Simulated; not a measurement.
# F on Ru(0001): change of the work function

Wanted: Δφ(θ) for F/Ru(0001), starting from the hcp site.

Main program and level: unnamed code; plane-wave DFT, PBE, built-in PAW, in the first sound run; inputs show where later runs differ.

Most raw output is cut from this account.

## Step 1: Starting point

The cell holds 4 atoms: 4 Ru. Cell: a = 2.700 Å, b = 2.700 Å, c = 24.415 Å, α = 90.0°, β = 90.0°, γ = 60.0°. Vacuum lies along c.

## Step 2: The clean slab

The bare slab comes first, as the zero from which every change is counted. The two lowest layers are held at bulk places and the upper ones relax. The dipole correction removes the false field that a one-sided slab makes across the periodic vacuum, so each face gets a flat vacuum level of its own.

Contents of input.yaml:

```yaml
crystal:
  lattice:
    - [2.7, 0.0, 0.0]
    - [1.35, 2.3382685902, 0.0]
    - [0.0, 0.0, 24.4152]
  atoms:
    - { symbol: Ru, position: [0.6666666667, 0.6666666667, 0.3686228251] }
    - { symbol: Ru, position: [0.0, 0.0, 0.4562076084] }
    - { symbol: Ru, position: [0.6666666667, 0.6666666667, 0.5437923916] }
    - { symbol: Ru, position: [0.0, 0.0, 0.6313771749] }
kpoints:
  mp_grid: { grid: [13, 13, 1] }
hamiltonian:
  xc: pbe
scf:
  occupations: { method: fermi_dirac, width: 0.1 }
  convergence: { dr2_threshold: 1.0e-08 }
efield:
  axis: 3
  dipole_correction: true
  ramp_position: 0.97
  ramp_width: 0.06
relax:
  f_tol: 0.02
  max_steps: 60
  constraints: [{ sites: [0, 1] }]
output:
  write_potential: true
  write_density: true
  volumetric_format: npy
```

On the command line:

```bash
$ dft run input.yaml --threads 4 --pin off --max-ram 12288MiB --backend cpu --events-out ev --progress --plain --runs-dir out
```

The job ended after 10 s (4 threads of Arm Neoverse V1, shared host; peak memory 0.46 GiB; 40 s of CPU time).

Step by step:

```csv
step,energy less that of the first step (eV),largest force component (eV/Å)
1,0.0000,0.5687
2,-0.0124,0.2629
3,-0.0158,0.0160
```

Forces are held to the 6 operations that the run works with; a distortion that breaks them can't arise in this run.

The atoms that moved most (Å):

```csv
atom,dx,dy,dz,length
Ru4,0.000,0.000,-0.038,0.038
Ru3,0.000,0.000,0.021,0.021
```

Numbers from this step:

```
energy at zero smearing        : -23512.6519 eV
work function, upper face      : 5.030 eV
work function, lower face      : 5.061 eV
dipole along the normal        : 0.001092 e·Å
step between the vacuum levels : -0.03131 eV
```

Running mean over 2.138 Å of the planar mean; the ramp of the sawtooth is left out. Table of electron's electrostatic potential energy less the Fermi level by z:

```csv
z (Å),electron's electrostatic potential energy less the Fermi level (eV)
3,5.06
4,5.06
5,5.05
6,4.97
7,3.92
8,-6.29
9,-14.3
10,-14.7
11,-14.8
12,-14.6
13,-14.9
14,-15.5
15,-14.9
16,-11.4
17,1.86
18,4.79
19,5.01
20,5.03
21,5.03
```

The relaxation took 3 steps and lowered the energy by 0.016 eV; the largest force on the free atoms ends at 0.016 eV/Å.

The work function of the upper face is 5.03 eV.

## Step 3: Adsorbate added, k-mesh 5×5×1, coverage 0.111 ML

System of this step: F/Ru(0001). The cell holds 37 atoms: 36 Ru and 1 F. Its edges and angles: a = 8.100 Å, b = 8.100 Å, c = 25.678 Å, α = 90.0°, β = 90.0°, γ = 60.0°. Vacuum lies along c.

The clean slab as it ended is repeated in the plane and the adsorbate is set on one face; the cell's size fixes the coverage, and the k-mesh shrinks with it to keep the sampling density about even. Adsorbate and upper layers relax, since the dipole depends on the height.

Contents of input.yaml:

```yaml
crystal:
  lattice:
    - [8.1, 0.0, 0.0]
    - [4.05, 7.0148057706, 0.0]
    - [0.0, 0.0, 25.6775450963]
  atoms:
    - { symbol: Ru, position: [0.2222222222, 0.2222222222, 0.3505007962] }
    - { symbol: Ru, position: [0.0, 0.0, 0.4337797854] }
    - { symbol: Ru, position: [0.2222222222, 0.2222222222, 0.517869914] }
    - { symbol: Ru, position: [0.0, 0.0, 0.598857832] }
    - { symbol: Ru, position: [0.2222222222, 0.5555555556, 0.3505007962] }
    - { symbol: Ru, position: [0.0, 0.3333333333, 0.4337797854] }
    - { symbol: Ru, position: [0.2222222222, 0.5555555556, 0.517869914] }
    - { symbol: Ru, position: [0.0, 0.3333333333, 0.598857832] }
[... 25 atom lines left out ...]
    - { symbol: Ru, position: [0.6666666667, 0.6666666667, 0.4337797854] }
    - { symbol: Ru, position: [0.8888888889, 0.8888888889, 0.517869914] }
    - { symbol: Ru, position: [0.6666666667, 0.6666666667, 0.598857832] }
    - { symbol: F, position: [0.2222222222, 0.2222222222, 0.6494992038] }
kpoints:
  mp_grid: { grid: [5, 5, 1] }
hamiltonian:
  xc: pbe
scf:
  occupations: { method: fermi_dirac, width: 0.1 }
  convergence: { dr2_threshold: 1.0e-08 }
efield:
  axis: 3
  dipole_correction: true
  ramp_position: 0.97
  ramp_width: 0.06
relax:
  f_tol: 0.02
  max_steps: 60
  constraints:
    - { sites: [0, 1, 4, 5, 8, 9, 12, 13, 16, 17, 20, 21, 24, 25, 28, 29, 32, 33] }
output:
  bader: true
  write_potential: true
  write_density: true
  volumetric_format: npy
```

Wall time 15 min (4 threads); peak memory 9.2 GiB; 60 min of CPU time.

This run has no spin polarisation although its electron count is odd.

The steps of the relaxation:

```csv
step,energy less that of the first step (eV),largest force component (eV/Å)
1,0.0000,3.9824
2,-0.5119,1.6494
3,-0.6598,0.3907
4,-0.6624,0.3123
5,-0.6754,0.0712
6,-0.6797,0.0092
```

Forces are held to the 6 operations that the run works with; a distortion that breaks them can't arise in this run.

The atoms that moved most (Å):

```csv
atom,dx,dy,dz,length
F37,0.000,0.000,0.369,0.369
Ru28,0.026,-0.015,-0.009,0.031
Ru4,-0.026,-0.015,-0.009,0.031
Ru12,0.000,0.030,-0.009,0.031
Ru3,0.000,0.000,-0.028,0.028
Ru16,0.000,-0.002,0.017,0.017
Ru8,-0.002,0.001,0.017,0.017
Ru20,0.002,0.001,0.017,0.017
```

Final coordinates:

```xyz
37
Lattice="8.1000 0.0000 0.0000 4.0500 7.0148 0.0000 0.0000 0.0000 25.6775" Properties=species:S:1:pos:R:3
Ru    2.7000    1.5588    9.0000
Ru    0.0000    0.0000   11.1384
Ru    2.7000    1.5588   13.2701
Ru   -0.0259   -0.0150   15.3684
Ru    4.0500    3.8971    9.0000
Ru    1.3500    2.3383   11.1384
Ru    4.0560    3.8942   13.3059
Ru    1.3479    2.3395   15.3939
Ru    5.4000    6.2354    9.0000
Ru    2.7000    4.6765   11.1384
Ru    5.4056    6.2316   13.3059
Ru    2.7000    4.7065   15.3684
Ru    5.4000    1.5588    9.0000
Ru    2.7000    0.0000   11.1384
Ru    5.4005    1.5655   13.3059
Ru    2.7000   -0.0024   15.3939
Ru    6.7500    3.8971    9.0000
Ru    4.0500    2.3383   11.1384
Ru    6.7500    3.8971   13.2900
Ru    4.0521    2.3395   15.3939
Ru    8.1000    6.2354    9.0000
Ru    5.4000    4.6765   11.1384
Ru    8.0944    6.2316   13.3059
Ru    5.4023    4.6752   15.3788
Ru    8.1000    1.5588    9.0000
Ru    5.4000    0.0000   11.1384
Ru    8.0995    1.5655   13.3059
Ru    5.4259   -0.0150   15.3684
Ru    9.4500    3.8971    9.0000
Ru    6.7500    2.3383   11.1384
Ru    9.4440    3.8942   13.3059
Ru    6.7500    2.3409   15.3788
Ru   10.8000    6.2354    9.0000
Ru    8.1000    4.6765   11.1384
Ru   10.8000    6.2354   13.3008
Ru    8.0977    4.6752   15.3788
F     2.7000    1.5588   17.0470
```

This step gave:

```yaml
energy_at_zero_smearing: -212422.2354 eV
work_function_upper_face: 5.259 eV
work_function_lower_face: 5.063 eV
dipole_along_the_normal: -0.06142 e·Å
step_between_the_vacuum_levels: 0.1956 eV
```

Running mean over 2.138 Å of the planar mean; the ramp of the sawtooth is left out. The electron's electrostatic potential energy less the Fermi level by z:

```csv
z (Å),electron's electrostatic potential energy less the Fermi level (eV)
3,5.06
4,5.06
5,5.06
6,4.97
7,3.94
8,-6.28
9,-14.3
10,-14.6
11,-14.8
12,-14.6
13,-14.8
14,-15.5
15,-14.9
16,-11.7
17,1.42
18,4.68
19,5.23
20,5.26
21,5.26
22,5.26
```

The relaxation took 6 steps and lowered the energy by 0.68 eV; the largest force on the free atoms ends at 0.0092 eV/Å.

The covered face has 5.26 eV, +0.23 eV against the clean one; the bare back face has moved by +0.00 eV, a measure of how thin the slab is.

## Step 4: Adsorbate added, k-mesh 7×7×1, coverage 0.25 ML

System of this step: F/Ru(0001). The cell holds 17 atoms: 16 Ru and 1 F. Its edges and angles: a = 5.400 Å, b = 5.400 Å, c = 25.678 Å, α = 90.0°, β = 90.0°, γ = 60.0°. Vacuum lies along c.

Another coverage, to see how the dipoles act on each other as their distance changes.

Contents of input.yaml:

```yaml
crystal:
  lattice:
    - [5.4, 0.0, 0.0]
    - [2.7, 4.6765371804, 0.0]
    - [0.0, 0.0, 25.6775450963]
  atoms:
    - { symbol: Ru, position: [0.3333333333, 0.3333333333, 0.3505007962] }
    - { symbol: Ru, position: [0.0, 0.0, 0.4337797854] }
    - { symbol: Ru, position: [0.3333333333, 0.3333333333, 0.517869914] }
    - { symbol: Ru, position: [0.0, 0.0, 0.598857832] }
    - { symbol: Ru, position: [0.3333333333, 0.8333333333, 0.3505007962] }
    - { symbol: Ru, position: [0.0, 0.5, 0.4337797854] }
    - { symbol: Ru, position: [0.3333333333, 0.8333333333, 0.517869914] }
    - { symbol: Ru, position: [0.0, 0.5, 0.598857832] }
    - { symbol: Ru, position: [0.8333333333, 0.3333333333, 0.3505007962] }
    - { symbol: Ru, position: [0.5, 0.0, 0.4337797854] }
    - { symbol: Ru, position: [0.8333333333, 0.3333333333, 0.517869914] }
    - { symbol: Ru, position: [0.5, 0.0, 0.598857832] }
    - { symbol: Ru, position: [0.8333333333, 0.8333333333, 0.3505007962] }
    - { symbol: Ru, position: [0.5, 0.5, 0.4337797854] }
    - { symbol: Ru, position: [0.8333333333, 0.8333333333, 0.517869914] }
    - { symbol: Ru, position: [0.5, 0.5, 0.598857832] }
    - { symbol: F, position: [0.3333333333, 0.3333333333, 0.6494992038] }
kpoints:
  mp_grid: { grid: [7, 7, 1] }
hamiltonian:
  xc: pbe
scf:
  occupations: { method: fermi_dirac, width: 0.1 }
  convergence: { dr2_threshold: 1.0e-08 }
efield:
  axis: 3
  dipole_correction: true
  ramp_position: 0.97
  ramp_width: 0.06
relax:
  f_tol: 0.02
  max_steps: 60
  constraints: [{ sites: [0, 1, 4, 5, 8, 9, 12, 13] }]
output:
  bader: true
  dos: { projected: true, e_range: [-8, 4] }
  write_potential: true
  write_density: true
  volumetric_format: npy
  elf: true
```

Elapsed: 3.5 min, on 4 threads; peak memory 2.5 GiB.

Relaxation path:

```csv
step,energy less that of the first step (eV),largest force component (eV/Å)
1,0.0000,3.9502
2,-0.4824,1.7684
3,-0.6706,0.4337
4,-0.6718,0.3998
5,-0.6963,0.0465
6,-0.6966,0.0087
```

Forces are held to the 6 operations that the run works with; a distortion that breaks them can't arise in this run.

The atoms that moved most (Å):

```csv
atom,dx,dy,dz,length
F17,0.000,0.000,0.400,0.400
Ru12,0.000,0.031,0.007,0.032
Ru8,0.027,-0.016,0.007,0.032
Ru16,-0.027,-0.016,0.007,0.032
Ru4,0.000,0.000,-0.027,0.027
Ru7,0.008,-0.004,0.021,0.023
Ru11,0.000,0.009,0.021,0.023
Ru15,-0.008,-0.004,0.021,0.023
```

Final coordinates:

```
Ru F
1.0
     5.40000    0.00000    0.00000
     2.70000    4.67654    0.00000
     0.00000    0.00000   25.67755
Ru F
16 1
Direct
  0.33333 0.33333 0.35050
  0.00000 0.00000 0.43378
  0.33333 0.33333 0.51702
  0.00000 0.00000 0.59782
  0.33333 0.83333 0.35050
  0.00000 0.50000 0.43378
  0.33523 0.83238 0.51871
  0.00666 0.49667 0.59913
  0.83333 0.33333 0.35050
  0.50000 0.00000 0.43378
  0.83238 0.33523 0.51871
  0.49667 0.00666 0.59913
  0.83333 0.83333 0.35050
  0.50000 0.50000 0.43378
  0.83238 0.83238 0.51871
  0.49667 0.49667 0.59913
  0.33333 0.33333 0.66508
```

Numbers from this step:

```
energy at zero smearing        : -94858.9619 eV
work function, upper face      : 5.583 eV
work function, lower face      : 5.025 eV
dipole along the normal        : -0.07789 e·Å
step between the vacuum levels : 0.5581 eV
```

The density of states has structure finer than the step of the table below, so its rows give means over 0.25 eV, whole bins alone (the curve runs from -8 to 1.98 eV). Peaks (eV: height): -4.150: 40.4, -3.520: 48.4, -2.110: 40.2, -1.650: 36.7, -1.530: 47.9, 0.960: 40.8, 1.320: 36.8.

Density of states against energy, zero at the Fermi level; means over each step:

```csv
energy (eV),density of states (states/eV a cell)
-7.75,0
-7.50,0.466
-7.25,0.832
-7.00,0.982
-6.75,1.13
-6.50,3.13
-6.25,5.82
-6.00,13.7
-5.75,20.4
-5.50,23.7
-5.25,24.7
-5.00,18.9
-4.75,17.4
-4.50,22.0
-4.25,27.1
-4.00,17.9
-3.75,15.2
-3.50,21.8
-3.25,11.6
-3.00,21.3
-2.75,28.3
-2.50,20.9
-2.25,25.2
-2.00,31.8
-1.75,25.6
-1.50,27.7
-1.25,21.5
-1.00,17.6
-0.75,12.5
-0.50,20.2
-0.25,18.7
0.00,19.3
0.25,18.0
0.50,17.7
0.75,23.7
1.00,31.1
1.25,26.5
1.50,27.8
1.75,11.8
```

Projected DOS per atom over height of the atomic layer and energy from the Fermi level. Layers: Ru4 Ru4 Ru4 Ru4 F from below.

Ten even steps from '0' (0.00 states/eV) to '9' (3.83 states/eV), each cell a mean:
```
22220
35530
43440
32220
32230
42230
31120
43340
53350
43340
34440
22220
22220
34322
33331
23323
14429
02316
00003
00000
00000
00000
```
Columns: height of the atomic layer (Å) from 9 to 17.1 (not evenly spaced); rows upwards: energy from the Fermi level (eV) from -7.96 to 1.95.

Valence density in the ca plane at fractional y = 0.333, with atoms of Ru and F within 0.2 Å of it. It is the smooth field of the valence electrons, not physical close to the nuclei.

Ten steps, logarithmic in the rise over the least value, from '0' (0.00 × 1e0 e/Å³) to '9' (9.50 × 1e0 e/Å³), each cell a mean:
```
47875333433357875333432100000000000000000000
69997433333479997433322100000000000000000000
69997433333479997433322100000000000000000000
57886333333357885333332100000000000000000000
34553334543334553345542100000000000000000000
23333345654333333346653110000000000000000000
34543335553334543345643232100000000000000000
57875333433357875334433566410000000000000000
69997433333479996433334799620000000000000000
69997433333479996433334799730000000000000000
57886333333368875334433577410000000000000000
34543334543334543345543333200000000000000000
23333345654333333346653111000000000000000000
34443335553334443345543100000000000000000000
```
Columns run along c (16.0 Å, from fractional 0.32 to 0.94 of the cell), rows up along a (5.4 Å). Atoms in or near the plane, at fractional coordinates: Ru at (0.35, 0.33), Ru at (0.52, 0.33), Ru at (0.35, 0.83), Ru at (0.52, 0.83), F at (0.67, 0.33).

ELF in the ca plane at fractional y = 0.333, with atoms of Ru and F within 0.2 Å of it. It is the smooth field of the valence electrons, not physical close to the nuclei.

Ten even steps from '0' (0.00) to '9' (0.81), each cell a mean:
```
46774332233346764332333210000000000000000000
67576333333367576333344321000000000000000000
67466333333367476333344321000000000000000000
47774332233347774332333210000000000000000000
33433323432333433333442100000000000000000000
33333324542333333335642101000000000000000000
33333323432333333334531245420000000000000000
46764332333346763333322799852000000000000000
67576333333367575333214888973100000000000000
67466333333367475333214878973100000000000000
47774332233347774333322799852000000000000000
33433323432333433334431256521000000000000000
33333324542333333335642111100000000000000000
33333323432333333334442100000000000000000000
```
Columns run along c (16.0 Å, from fractional 0.32 to 0.94 of the cell), rows up along a (5.4 Å). Atoms in or near the plane, at fractional coordinates: Ru at (0.35, 0.33), Ru at (0.52, 0.33), Ru at (0.35, 0.83), Ru at (0.52, 0.83), F at (0.67, 0.33).

Electrostatic potential energy in the ca plane at fractional y = 0.333, with atoms of Ru and F within 0.2 Å of it. With pseudopotentials it is smooth inside the atoms' cores, unlike the true potential.

Ten even steps from '0' (-83 eV) to '9' (10 eV), each cell a mean:
```
74247998889974247998899999999999999999999999
50004899999850005899999999999999999999999999
50004899999850004899999999999999999999999999
74236998889973237898899999999999999999999999
98778987778988778987789999999999999999999999
99999987568999999986578999999999999999999999
98789987678988789987678999999999999999999999
74247998889874247998889877999999999999999999
50004899999840005899999645799999999999999999
50004899999840005899999644799999999999999999
73236898889863237998889867999999999999999999
98788987778987788987679999999999999999999999
99999986568999999986578999999999999999999999
98889987678998889987689999999999999999999999
```
Columns run along c (16.0 Å, from fractional 0.32 to 0.94 of the cell; values clipped at the 3rd and 97th percentile), rows up along a (5.4 Å). Atoms in or near the plane, at fractional coordinates: Ru at (0.35, 0.33), Ru at (0.52, 0.33), Ru at (0.35, 0.83), Ru at (0.52, 0.83), F at (0.67, 0.33).

The relaxation took 6 steps and lowered the energy by 0.70 eV; the largest force on the free atoms ends at 0.0087 eV/Å.

By hand: a sheet of dipoles makes a step −p/(ε₀A) in the electron's potential. With e/ε₀ = 180.95 V·Å, p = -0.07789 e·Å and A = 25.25 Å², that is −180.95 × (-0.07789) / 25.25 = +0.558 eV, and the two vacuum levels of the run differ by +0.558 eV.

The covered face has 5.58 eV, +0.55 eV against the clean one; the bare back face has moved by -0.04 eV, a measure of how thin the slab is.

## Step 5: The covered slab, k-mesh 7×7×1, coverage 0.5 ML

System of this step: F/Ru(0001). The cell holds 18 atoms: 16 Ru and 2 F. Its edges and angles: a = 5.400 Å, b = 5.400 Å, c = 25.678 Å, α = 90.0°, β = 90.0°, γ = 60.0°. Vacuum lies along c.

Changes to input.yaml since step 4:

```diff
@@ -23,2 +23,3 @@
     - { symbol: F, position: [0.3333333333, 0.3333333333, 0.6494992038] }
+    - { symbol: F, position: [0.8333333333, 0.3333333333, 0.6494992038] }
 kpoints:
@@ -45,2 +46 @@
   volumetric_format: npy
-  elf: true
```

Elapsed: 10 min, on 4 threads; peak memory 3.1 GiB; 39 min of CPU time.

This run has no spin polarisation, although Ru can carry a moment.

The steps of the relaxation:

```csv
step,energy less that of the first step (eV),largest force component (eV/Å)
1,0.0000,4.1514
2,-0.9987,1.7926
3,-1.3712,0.4005
4,-1.3936,0.3473
5,-1.4538,0.1264
6,-1.4791,0.1210
7,-1.4855,0.2434
8,-1.4908,0.0726
9,-1.4912,0.0300
10,-1.4914,0.0016
```

Forces are held to the 4 operations that the run works with; a distortion that breaks them can't arise in this run.

The atoms that moved most (Å):

```csv
atom,dx,dy,dz,length
F18,0.000,-0.503,0.440,0.668
F17,0.000,-0.503,0.440,0.668
Ru4,0.000,0.039,-0.002,0.039
Ru12,0.000,0.039,-0.002,0.039
Ru15,0.000,-0.010,0.025,0.027
Ru7,0.000,-0.010,0.025,0.027
Ru8,0.000,-0.002,-0.008,0.008
Ru16,0.000,-0.002,-0.008,0.008
```

Final coordinates:

```
Ru F
1.0
     5.40000    0.00000    0.00000
     2.70000    4.67654    0.00000
     0.00000    0.00000   25.67755
Ru F
16 2
Direct
  0.33333 0.33333 0.35050
  0.00000 0.00000 0.43378
  0.33377 0.33247 0.51769
  0.99582 0.00837 0.59879
  0.33333 0.83333 0.35050
  0.00000 0.50000 0.43378
  0.33439 0.83123 0.51886
  0.00025 0.49950 0.59856
  0.83333 0.33333 0.35050
  0.50000 0.00000 0.43378
  0.83377 0.33247 0.51769
  0.49582 0.00837 0.59879
  0.83333 0.83333 0.35050
  0.50000 0.50000 0.43378
  0.83439 0.83123 0.51886
  0.50025 0.49950 0.59856
  0.38707 0.22586 0.66664
  0.88707 0.22586 0.66664
```

The relaxation took 10 steps and lowered the energy by 1.5 eV; the largest force on the free atoms ends at 0.0016 eV/Å.

The covered face has 6.80 eV, +1.77 eV against the clean one; the bare back face has moved by -0.06 eV, a measure of how thin the slab is.

[end of part 1 of 2]

[Logs are printed without paths, hosts, clocks, repeated set-up lines and the standing remarks that a program may print on its own settings, such as how far it seeks lower states.]

[Hosts, paths, dates, database ids (printed as entryN), source tags and the programs' standing remarks are cut or masked in the printed files.]

[Maps of the electrostatic potential energy from the program leave out the sawtooth potential of an applied field or a dipole correction, so their vacuum need not be flat; planar profiles and work functions include it.]
